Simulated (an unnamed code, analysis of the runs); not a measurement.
# Scatterers in a linear C chain, part 3 of 3

Wanted: T(E), conductance and thermopower of the chain with each of a few defects.

unnamed code; DFT PBEsol, plane waves, PAW; relaxation of a chain's period (the session's first sound run).

So far, transmission at the energy nearest the Fermi level, one spin: step 5 (transmission between the leads, 17 atoms, defect Cl placed at the side, top site) 1.07; step 7 (the open system, 16 atoms, defect one atom moved sideways, not relaxed) 1.99; step 10 (the open system, 16 atoms, defect one C replaced by P) 1.95.

**11. Landauer integrals, 16 atoms (run 2) (continued)**

T(E) held rigid; rough near sharp steps of T(E). Table of thermopower at 300 K by shift of the leads' level:

| shift of the leads' level (eV) | thermopower at 300 K (μV/K) |
| --- | --- |
| -1.65 | -0.293 |
| -1.55 | -0.272 |
| -1.45 | -0.250 |
| -1.40 | -0.238 |
| -1.30 | -0.215 |
| -1.20 | -0.192 |
| -1.10 | -0.169 |
| -1.05 | -0.158 |
| -0.95 | -0.136 |
| -0.85 | -0.116 |
| -0.75 | -0.0967 |
| -0.65 | -0.0794 |
| -0.60 | -0.0716 |
| -0.50 | -0.0574 |
| -0.40 | -0.0458 |
| -0.30 | -0.0366 |
| -0.20 | -0.0302 |
| -0.15 | -0.0280 |
| -0.05 | -0.0257 |
| 0.05 | -0.0261 |
| 0.15 | -0.0292 |
| 0.20 | -0.0317 |
| 0.30 | -0.0382 |
| 0.40 | -0.0468 |
| 0.50 | -0.0571 |
| 0.60 | -0.0681 |
| 0.65 | -0.0739 |
| 0.75 | -0.0854 |
| 0.85 | -0.0961 |
| 0.95 | -0.106 |
| 1.05 | -0.113 |
| 1.10 | -0.117 |
| 1.20 | -0.120 |
| 1.30 | -0.121 |
| 1.40 | -0.119 |
| 1.45 | -0.117 |
| 1.55 | -0.110 |
| 1.65 | -0.0995 |

The two levels move by half the bias each and T(E) is held rigid. The current from the zero-bias T(E) by bias:

| bias (V) | current from the zero-bias T(E) (μA) |
| --- | --- |
| 0.000 | 0 |
| 0.100 | 15.1 |
| 0.200 | 30.3 |
| 0.300 | 45.4 |
| 0.400 | 60.6 |
| 0.500 | 75.7 |
| 0.600 | 90.9 |
| 0.700 | 106 |
| 0.800 | 121 |
| 0.900 | 136 |
| 1.000 | 151 |
| 1.100 | 167 |
| 1.200 | 182 |
| 1.300 | 197 |
| 1.400 | 212 |
| 1.500 | 227 |
| 1.600 | 242 |
| 1.700 | 258 |
| 1.800 | 273 |
| 1.900 | 288 |
| 2.000 | 303 |

The thermopower is -0.0256 μV/K. The Lorenz ratio is 1.00, where the Wiedemann-Franz law gives 1. Moving the level by up to 0.1 eV either way gives -0.027 to -0.026 μV/K.

**12. A repeat with changed settings: scf.n_extra_bands = 2 and basis.ecutwfc = "700 eV"**

This step: DFT PBEsol, plane waves, PAW; transmission of a junction in a chain; changed: scf.n_extra_bands = 2, basis.ecutwfc = "700 eV" (unnamed code).

System of this step: linear C chain, Cl placed at the side, top site. The cell holds 17 atoms: 16 C and 1 Cl. Its edges and angles: a = 7.500 Å, b = 7.500 Å, c = 20.498 Å, α = 90.0°, β = 90.0°, γ = 90.0°. Regions: held atoms, 7 atoms (7 C); free atoms, 10 atoms (9 C and 1 Cl). Vacuum lies along a. The structure's axis is c.

The atoms of the transmission run (Cl placed at the side, top site) are kept and the input is varied, to see whether the result depends on it. The ELF is not written this time.

File input.yaml:

```yaml
crystal:
  lattice:
    - [7.5, 0.0, 0.0]
    - [0.0, 7.5, 0.0]
    - [0.0, 0.0, 20.4980740246]
  atoms:
    - { symbol: C, position: [0.5, 0.5, 0.0] }
    - { symbol: C, position: [0.5, 0.5, 0.0625] }
    - { symbol: C, position: [0.5, 0.5, 0.125] }
    - { symbol: C, position: [0.5, 0.5, 0.1875] }
    - { symbol: C, position: [0.5, 0.5030408328, 0.2511417261] }
    - { symbol: C, position: [0.5, 0.5094670183, 0.3134474919] }
    - { symbol: C, position: [0.5, 0.5269003063, 0.3772963471] }
    - { symbol: C, position: [0.5, 0.549507855, 0.4384979757] }
    - { symbol: C, position: [0.5, 0.6210627379, 0.5] }
    - { symbol: C, position: [0.5, 0.549507855, 0.5615020243] }
    - { symbol: C, position: [0.5, 0.5269003063, 0.6227036529] }
    - { symbol: C, position: [0.5, 0.5094670183, 0.6865525081] }
    - { symbol: C, position: [0.5, 0.5030408328, 0.7488582739] }
    - { symbol: C, position: [0.5, 0.5, 0.8125] }
    - { symbol: C, position: [0.5, 0.5, 0.875] }
    - { symbol: C, position: [0.5, 0.5, 0.9375] }
    - { symbol: Cl, position: [0.5, 0.8588959068, 0.5] }
kpoints:
  mp_grid: { grid: [1, 1, 6] }
scf:
  occupations: { method: fermi_dirac, width: 0.05 }
  n_extra_bands: 2
hamiltonian:
  xc: pbesol
output:
  transmission:
    e_range: [-2, 2]
    de: 0.035
    kmesh: [1, 1]
    reduced_basis: true
    leads: [[15, 0]]
  dos: { projected: true, e_range: [-4, 3] }
  write_potential: true
  write_density: true
  volumetric_format: npy
basis:
  ecutwfc: "700 eV"
```

The run is started by

```console
$ dft run input.yaml --threads 4 --pin off --max-ram 8192MiB --backend cpu --events-out ev --progress --plain --runs-dir out
```

The job ended after 34 s (4 threads of Intel Xeon Platinum 8259CL at 2.50GHz (Skylake/Cascade Lake), shared host; peak memory 2.4 GiB; 1.8 min of CPU time).

This step gave:

- energy at zero smearing: -4990.1150 eV
- transmission at the energy nearest the Fermi level, one spin: 1.066
- step of the lead's Hamiltonian: 6.6 meV
- conductance of the junction: 1.066 G₀

The transmission, one spin by energy, zero at the Fermi level:

| energy (eV) | transmission, one spin |
| --- | --- |
| -2.000 | 0.735 |
| -1.895 | 0.774 |
| -1.790 | 0.807 |
| -1.685 | 0.834 |
| -1.615 | 0.850 |
| -1.510 | 0.872 |
| -1.405 | 0.892 |
| -1.300 | 0.912 |
| -1.195 | 0.930 |
| -1.090 | 0.948 |
| -0.985 | 0.966 |
| -0.915 | 0.977 |
| -0.810 | 0.993 |
| -0.705 | 1.01 |
| -0.600 | 1.02 |
| -0.495 | 1.03 |
| -0.390 | 1.04 |
| -0.285 | 1.05 |
| -0.215 | 1.06 |
| -0.110 | 1.06 |
| -0.005 | 1.07 |
| 0.100 | 1.07 |
| 0.205 | 1.07 |
| 0.310 | 1.07 |
| 0.415 | 1.07 |
| 0.485 | 1.06 |
| 0.590 | 1.06 |
| 0.695 | 1.06 |
| 0.800 | 1.06 |
| 0.905 | 1.06 |
| 1.010 | 1.06 |
| 1.115 | 1.06 |
| 1.185 | 1.06 |
| 1.290 | 1.07 |
| 1.395 | 1.07 |
| 1.500 | 1.08 |
| 1.605 | 1.09 |
| 1.710 | 1.11 |
| 1.815 | 1.12 |
| 1.885 | 1.14 |

The open channels of the lead, one spin stays at 2 for energy from -2 to 1.99 eV.

It took 34 s against 17 s for the run it varies, and the conductance is 1.07 G₀ against 1.07 G₀.

The transmission at the energy nearest the Fermi level, one spin, channels at the energy nearest the Fermi level, one spin, step of the lead's Hamiltonian and conductance of the junction stay within 0.2 % plus 0.001 of the run it varies.

**13. Results**

```json
{
  "conductance of the perfect wire": "2.00 G₀",
  "conductance, Cl placed at the side, top site": "1.07 G₀",
  "thermopower, Cl placed at the side, top site": "-0.166 μV/K",
  "conductance, one atom moved sideways, not relaxed": "1.99 G₀",
  "thermopower, one atom moved sideways, not relaxed": "0.0320 μV/K",
  "conductance, one C replaced by P": "1.95 G₀",
  "thermopower, one C replaced by P": "-0.0256 μV/K"
}
```

The lowest conductance comes with Cl placed at the side, top site (1.07 G₀) and the highest with one atom moved sideways, not relaxed (1.99 G₀). With Cl placed at the side, top site, 53 % of the conductance of that run's own lead (2.00 G₀) is left. With one atom moved sideways, not relaxed, 99 % of the conductance of that run's own lead (2.00 G₀) is left, so it scatters little at the Fermi level. With one C replaced by P, 98 % of the conductance of that run's own lead (2.00 G₀) is left, so it scatters little at the Fermi level. Transport is coherent and elastic here: the atoms are frozen, so scattering by vibrations plays no part. Adsorbates are named by the site where they were placed; the distances after each relaxation show where they ended. The free region is short: held atoms still bear up to 0.8 eV/Å after a relaxation. The adsorbed Cl moved by 1.0 Å in the relaxation, so the site named is where it was put. A cell with an odd number of electrons ran without spin; a level of the scatterer near the Fermi level could split if spin were allowed. The program marked the mesh across the current as unconverged (a run): one point across may be too few, as where atoms come near their images or a face has no vacuum. The lead's cell of one atom keeps the chain straight and evenly spaced; a zigzag or dimerised form may lie lower.

[Logs are printed without paths, hosts, clocks, repeated set-up lines and the standing remarks that a program may print on its own settings, such as how far it seeks lower states.]

[Hosts, paths, dates, database ids (printed as entryN), source tags and the programs' standing remarks are cut or masked in the printed files.]
